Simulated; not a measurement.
# One crystal, many levels of theory: AlP (honeycomb monolayer)

Aim: the gap of AlP (honeycomb monolayer) at several levels of theory on one structure, with the time that each takes.

Method: density functionals, hybrids and G0W0, plane waves, PAW.

Most raw output is cut from this account.

In doubt: masses and optical values from hybrid runs of this build are listed as unsure (step 6), which bears on the screening that GW takes from such a start.

## (1) Starting point

The cell holds 2 atoms: 1 Al and 1 P. Cell: a = 3.894 Å, b = 3.894 Å, c = 23.200 Å, α = 90.0°, β = 90.0°, γ = 120.0°. Vacuum lies along c.

Coordinates:

```cif
data_structure
_symmetry_space_group_name_H-M 'P 1'
_symmetry_Int_Tables_number 1
_cell_length_a 3.8935
_cell_length_b 3.8935
_cell_length_c 23.2000
_cell_angle_alpha 90.000
_cell_angle_beta 90.000
_cell_angle_gamma 120.000
_cell_volume 304.58
loop_
_atom_site_label
_atom_site_type_symbol
_atom_site_fract_x
_atom_site_fract_y
_atom_site_fract_z
_atom_site_occupancy
Al1 Al 0.33333 0.66667 0.49961 1
P2 P 0.66667 0.33333 0.50039 1
```

The structure was relaxed with LDA. The runs that relaxed it are not among those shown. The Coulomb interaction is cut off across the vacuum.

The logs state that the PAW files were generated under PBE.

## (2) LDA on the 6×6×1 mesh

Levels along a band path and on the mesh show where this functional puts the band edges.

This step: DFT, LDA, plane waves, PAW; PAW set soft_1.

The input, input.yaml:

```yaml
crystal:
  lattice:
    - [3.8935174208, 0.0, 0.0]
    - [-1.9467587104, 3.3718849965, 0.0]
    - [0.0, 0.0, 23.2]
  atoms:
    - { symbol: Al, position: [0.3333333333, 0.6666666667, 0.4996058918] }
    - { symbol: P, position: [0.6666666667, 0.3333333333, 0.5003941082] }
  periodic: [true, true, false]
kpoints:
  mp_grid: { grid: [6, 6, 1] }
  band_path:
    path:
      - [0, 0, 0]
      - [0.5, 0, 0]
      - [0.3333333333333, 0.3333333333333, 0]
      - [0, 0, 0]
    npoints: 10
hamiltonian:
  xc: lda
  pseudopotentials: { kind: paw, paw: { folder: soft_1 }, xc_functional: pbe }
scf:
  occupations: { method: fermi_dirac, width: 0.02 }
  n_extra_bands: 4
output:
  eigenvalues: true
  write_density: true
  write_potential: true
  elf: true
  volumetric_format: npy
```

Command:

```bash
dft run input.yaml --threads 4 --pin off --max-ram 17510MiB --backend cpu --events-out ev --progress --plain --runs-dir out
```

Elapsed: 1.8 s, on 4 threads of Arm Neoverse V2, shared host; peak memory 0.41 GiB.

Numbers from this step:

```yaml
filled_bands: 4
gap: 2.271 eV
valence_top_at: K
conduction_bottom_at: M
least_direct_gap: 2.597 eV
cell_height: 23.2 Å
thickness_between_outer_atoms: 0.01829 Å
ionisation_potential_top_face: 5.566 eV
electron_affinity_top_face: 3.295 eV
```

Over mesh and path the gap is 2.271 eV, from k = (0.333, 0.333, 0.000) to k = (0.500, 0.000, 0.000). The least direct gap found is 2.597 eV, at k = (0.500, 0.000, 0.000). The program's warnings for this run: xc potential rough in thin density.

## (3) HSE06 on the 3×3×1 mesh

HSE06 mixes in a quarter of exact exchange at short range.

This step: DFT, HSE06, plane waves, PAW; PAW set soft_1.

The input, input.yaml:

```yaml
crystal:
  lattice:
    - [3.8935174208, 0.0, 0.0]
    - [-1.9467587104, 3.3718849965, 0.0]
    - [0.0, 0.0, 23.2]
  atoms:
    - { symbol: Al, position: [0.3333333333, 0.6666666667, 0.4996058918] }
    - { symbol: P, position: [0.6666666667, 0.3333333333, 0.5003941082] }
  periodic: [true, true, false]
kpoints:
  mp_grid: { grid: [3, 3, 1] }
  band_path:
    path: [[0.0, 0.0, 0.0], [0.5, 0.0, 0.0], [0.3333333333, 0.3333333333, 0.0]]
    npoints: 1
hamiltonian:
  xc: hse06
  pseudopotentials: { kind: paw, paw: { folder: soft_1 } }
scf:
  occupations: { method: fixed }
  n_extra_bands: 4
  convergence: { dr2_threshold: 1.0e-10 }
output:
  eigenvalues: true
```

It took 5.1 s on 4 threads; peak memory 0.59 GiB; 16 s of CPU time.

Numbers from this step:

| Property | Result |
| --- | --- |
| gap | 3.283 eV |
| valence top at | K |
| conduction bottom at | M |
| least direct gap | 3.473 eV |
| cell height | 23.2 Å |
| thickness between outer atoms | 0.01829 Å |
| ionisation potential (top face) | 5.824 eV |
| electron affinity (top face) | 2.542 eV |
| exact-exchange fraction | 0.25 |

Over mesh and listed points the gap is 3.283 eV, from k = (0.333, 0.333, 0.000) to k = (0.500, 0.000, 0.000). The least direct gap found is 3.473 eV, at k = (0.333, 0.333, 0.000). On the 3×3×1 mesh alone the same run gives 3.473 eV, so that mesh misses an edge of HSE06: 3.473 − 3.283 = +0.190 eV. HSE06 against LDA: 3.283 − 2.271 = +1.012 eV. The runs also differ in mesh (6×6×1 and 3×3×1), so how much of this comes from the functional alone is not known.

## (4) PBE0 on the 3×3×1 mesh

PBE0 mixes in a quarter of exact exchange at all distances.

This step: DFT, PBE0, plane waves, PAW; PAW set soft_1.

input.yaml: that of step 3 with these lines changed.

```diff
@@ -15,3 +15,3 @@
 hamiltonian:
-  xc: hse06
+  xc: pbe0
   pseudopotentials: { kind: paw, paw: { folder: soft_1 } }
@@ -20,3 +20,2 @@
   n_extra_bands: 4
-  convergence: { dr2_threshold: 1.0e-10 }
 output:
```

It took 5.1 s on 4 threads; peak memory 0.58 GiB.

Numbers from this step:

```yaml
gap: 4.005 eV
valence_top_at: K
conduction_bottom_at: M
least_direct_gap: 4.198 eV
ionisation_potential_top_face: 6.195 eV
electron_affinity_top_face: 2.190 eV
exact_exchange_fraction: 0.25
```

Over mesh and listed points the gap is 4.005 eV, from k = (0.333, 0.333, 0.000) to k = (0.500, 0.000, 0.000). The least direct gap found is 4.198 eV, at k = (0.333, 0.333, 0.000). On the 3×3×1 mesh alone the same run gives 4.198 eV, so that mesh misses an edge of PBE0: 4.198 − 4.005 = +0.193 eV. PBE0 against HSE06: 4.005 − 3.283 = +0.722 eV, with the same mesh, files and cutoff, and both edges at the same k points.

## (5) G0W0@LDA, 6×6×1 mesh, 590 empty bands, screening to 90 eV, PAW set soft_1 files

G0W0 replaces the xc potential by a self-energy built once from the orbitals of the start. Levels are corrected in the window of bands that the input names, at points of the mesh.

This step: G0W0 on LDA, plane waves, PAW; PAW set soft_1.

The input, input.yaml:

```yaml
crystal:
  lattice:
    - [3.8935174208, 0.0, 0.0]
    - [-1.9467587104, 3.3718849965, 0.0]
    - [0.0, 0.0, 23.2]
  atoms:
    - { symbol: Al, position: [0.3333333333, 0.6666666667, 0.4996058918] }
    - { symbol: P, position: [0.6666666667, 0.3333333333, 0.5003941082] }
  periodic: [true, true, false]
kpoints:
  mp_grid: { grid: [6, 6, 1] }
hamiltonian:
  xc: lda
  pseudopotentials: { kind: paw, paw: { folder: soft_1 }, xc_functional: pbe }
scf:
  occupations: { method: fixed }
  convergence: { dr2_threshold: 1.0e-10 }
gw:
  n_empty_bands: 590
  ecut_chi: 90.0
  qp_bands: [v2, c2]
  qp_kpoints: band_edges
  screening: { model: contour_deformation }
```

Wall time 4.1 min (4 threads); peak memory 5.9 GiB.

Numbers from this step:

```yaml
bands_summed: 594
plane_waves_in_the_screening_matrix: 533
g0w0_gap_over_the_corrected_points: 4.078 eV
k_of_the_valence_top: 0.3333, 0.3333, 0
k_of_the_conduction_bottom: 0, -0.5, 0
starting_gap_on_the_mesh: 2.271 eV
z_at_the_valence_top: 0.7212
z_at_the_conduction_bottom: 0.7554
least_direct_g0w0_gap_over_the_corrected_points: 4.207 eV
```

Over 6 of 7 irreducible mesh points the G0W0 gap is 4.078 eV, from k = (0.333, 0.333, 0.000) to k = (0.000, -0.500, 0.000). The LDA gap of this run on the mesh is 2.271 eV. The two states that bound the G0W0 gap lie that far apart at the start, so the correction of the gap is 4.078 − 2.271 = +1.807 eV.

## (6) G0W0@HSE06, 6×6×1 mesh, 274 empty bands, screening to 54 eV, PAW set soft_1 files

This step: G0W0 on HSE06, plane waves, PAW; PAW set soft_1.

input.yaml, the sections that differ from step 5:

```yaml
hamiltonian:
  xc: hse06
  pseudopotentials: { kind: paw, paw: { folder: soft_1 } }
scf:
  occupations: { method: fixed }
gw:
  n_empty_bands: 274
  ecut_chi: 54.0
  qp_bands: [v2, c2]
  qp_kpoints: band_edges
  screening: { model: contour_deformation }
# crystal, kpoints: as in step 5
```

Wall time 2.4 min (4 threads); peak memory 2.3 GiB.

This step gave:

```
bands summed                                    : 278
plane waves in the screening matrix             : 285
G0W0 gap over the corrected points              : 4.637 eV
k of the valence top                            : 0.3333, 0.3333, 0
k of the conduction bottom                      : 0, -0.5, 0
starting gap on the mesh                        : 3.268 eV
Z at the valence top                            : 0.7706
Z at the conduction bottom                      : 0.7996
least direct G0W0 gap over the corrected points : 4.735 eV
```

Over 6 of 7 irreducible mesh points the G0W0 gap is 4.637 eV, from k = (0.333, 0.333, 0.000) to k = (0.000, -0.500, 0.000). The HSE06 gap of this run on the mesh is 3.268 eV. Other states bound it: the two that bound the G0W0 gap lie 3.399 eV apart in HSE06, so state for state the correction is 4.637 − 3.399 = +1.238 eV, while gap against gap it is 4.637 − 3.268 = +1.369 eV. G0W0@HSE06 against G0W0@LDA with 278 bands (a further run, in the table below): 4.637 − 4.012 = +0.625 eV, with the same mesh, files and cutoffs, and both edges at the same k points.

## (7) Gap and time by level

Each gap is the least one over the points named; times are wall times on shared hosts, not benchmarks. A G0W0 time includes the run's own self-consistent start. Runs with listed points see these and the mesh alone, so an edge that moves elsewhere is missed. Rows marked * are further runs, not shown as steps, whose inputs differ from the G0W0 step on the same start in the columns given; solver thresholds can differ too. Symmetry makes (0.500, 0.000, 0.000) and (0.000, -0.500, 0.000) one point.

```tsv
level	mesh	files, cutoff	bands summed, screening	points	gap (eV)	valence top	conduction bottom	least direct gap (eV)	time
LDA	6×6×1	soft_1 PAW, 420 eV	-	mesh and path	2.271	(0.333, 0.333, 0.000)	(0.500, 0.000, 0.000)	2.597	1.8 s
HSE06	3×3×1	soft_1 PAW, 420 eV	-	mesh and listed points	3.283	(0.333, 0.333, 0.000)	(0.500, 0.000, 0.000)	3.473	5.1 s
PBE0	3×3×1	soft_1 PAW, 420 eV	-	mesh and listed points	4.005	(0.333, 0.333, 0.000)	(0.500, 0.000, 0.000)	4.198	5.1 s
G0W0@LDA*	6×6×1	soft_1 PAW, 420 eV	101, 27 eV	6 of 7 irreducible mesh points	3.933	(0.333, 0.333, 0.000)	(0.000, -0.500, 0.000)	4.021	11 s
G0W0@LDA*	6×6×1	soft_1 PAW, 420 eV	278, 54 eV	6 of 7 irreducible mesh points	4.012	(0.333, 0.333, 0.000)	(0.000, -0.500, 0.000)	4.101	52 s
G0W0@LDA	6×6×1	soft_1 PAW, 420 eV	594, 90 eV	6 of 7 irreducible mesh points	4.078	(0.333, 0.333, 0.000)	(0.000, -0.500, 0.000)	4.207	4.1 min
G0W0@LDA*	6×6×1	soft_1 PAW, 420 eV	1088, 135 eV	6 of 7 irreducible mesh points	4.113	(0.333, 0.333, 0.000)	(0.000, -0.500, 0.000)	4.267	17 min
G0W0@LDA*	3×3×1	soft_1 PAW, 420 eV	278, 54 eV	all 3 irreducible mesh points	3.765	(0.333, 0.333, 0.000)	(0.333, 0.333, 0.000)	3.765	17 s
G0W0@HSE06	6×6×1	soft_1 PAW, 420 eV	278, 54 eV	6 of 7 irreducible mesh points	4.637	(0.333, 0.333, 0.000)	(0.000, -0.500, 0.000)	4.735	2.4 min
```

## (8) Summary of results

- LDA, over mesh and path: 2.271 eV
- HSE06, over mesh and listed points: 3.283 eV
- PBE0, over mesh and listed points: 4.005 eV
- G0W0@LDA (594 bands, 6×6×1), over 6 of 7 irreducible mesh points: 4.078 eV
- G0W0@HSE06, over 6 of 7 irreducible mesh points: 4.637 eV
- known limits: finite bands, screening cutoff and k mesh; no spin-orbit coupling in G0W0; screening cutoff under 40 eV in some runs; crude mesh

**Reading.** The rows run from 2.271 eV (LDA) to 4.637 eV (G0W0@HSE06). They differ in mesh, bands and screening cutoff of G0W0 and the points over which the gap was sought as well as in level, so only pairs that share these are like for like. PBE0 against HSE06: 4.005 − 3.283 = +0.722 eV, with the same mesh, files and cutoff, and both edges at the same k points. G0W0@HSE06 against G0W0@LDA with 278 bands: 4.637 − 4.012 = +0.625 eV, with the same mesh, files and cutoffs, and both edges at the same k points. G0W0@LDA (594 bands, 6×6×1) moves the gap of its own start on the mesh by 4.078 − 2.271 = +1.807 eV, between the same two levels. Both edges that LDA shows over mesh and path lie at k points where levels were corrected. Levels at other points were not corrected, so a lower G0W0 gap elsewhere in the zone is not ruled out. G0W0@HSE06 moves the gap of its own start on the mesh by 4.637 − 3.268 = +1.369 eV, with other states at the edges (they lie 3.399 eV apart at the start). Both edges that HSE06 shows over mesh and listed points lie at k points where levels were corrected. Levels at other points were not corrected, so a lower G0W0 gap elsewhere in the zone is not ruled out. For G0W0@LDA: from 101 bands and 27 eV to 1088 bands and 135 eV the gap moves by 4.113 − 3.933 = +0.180 eV (rung by rung 3.933, 4.012, 4.078, 4.113 eV); bands and screening cutoff rise together, so their parts are not told apart. The states that bound the gap change along the series, so no limit is drawn and it is not known. The other G0W0 rows are shown at one basis each (278 bands), so their distance from the limit is not known here. With the 3×3×1 mesh in place of the 6×6×1 mesh and all else as in the G0W0@LDA row with 278 bands, the gap differs by 3.765 − 4.012 = −0.247 eV, and that of the start by 2.387 − 2.271 = +0.116 eV; an edge lies at another k point, so this need not be the shift of one pair of states. The G0W0 runs are scalar-relativistic. G0W0 is shown with one set of atomic data (soft_1 PAW), so the error from the files is not known here. A screening cutoff under 40 eV is crude: G0W0@LDA with 101 bands at 27 eV. The 3×3×1 mesh is crude for this cell: the images of its supercell lie only 12 Å apart.

[Paths, hosts, dates, memory and timing lines, banners, echoed tables and standing remarks are left out of the program output.]

[Logs are printed without paths, hosts, clocks, repeated set-up lines and the standing remarks that a program may print on its own settings, such as how far it seeks lower states.]

[Runs of the session that timed out or met a known fault of the program may be left out.]

[Cells called generated may have been cut or substituted from an entry of the Crystallography Open Database or the Materials Project.]

[Hosts, paths, dates, database ids (printed as entryN), source tags and the programs' standing remarks are cut or masked in the printed files.]
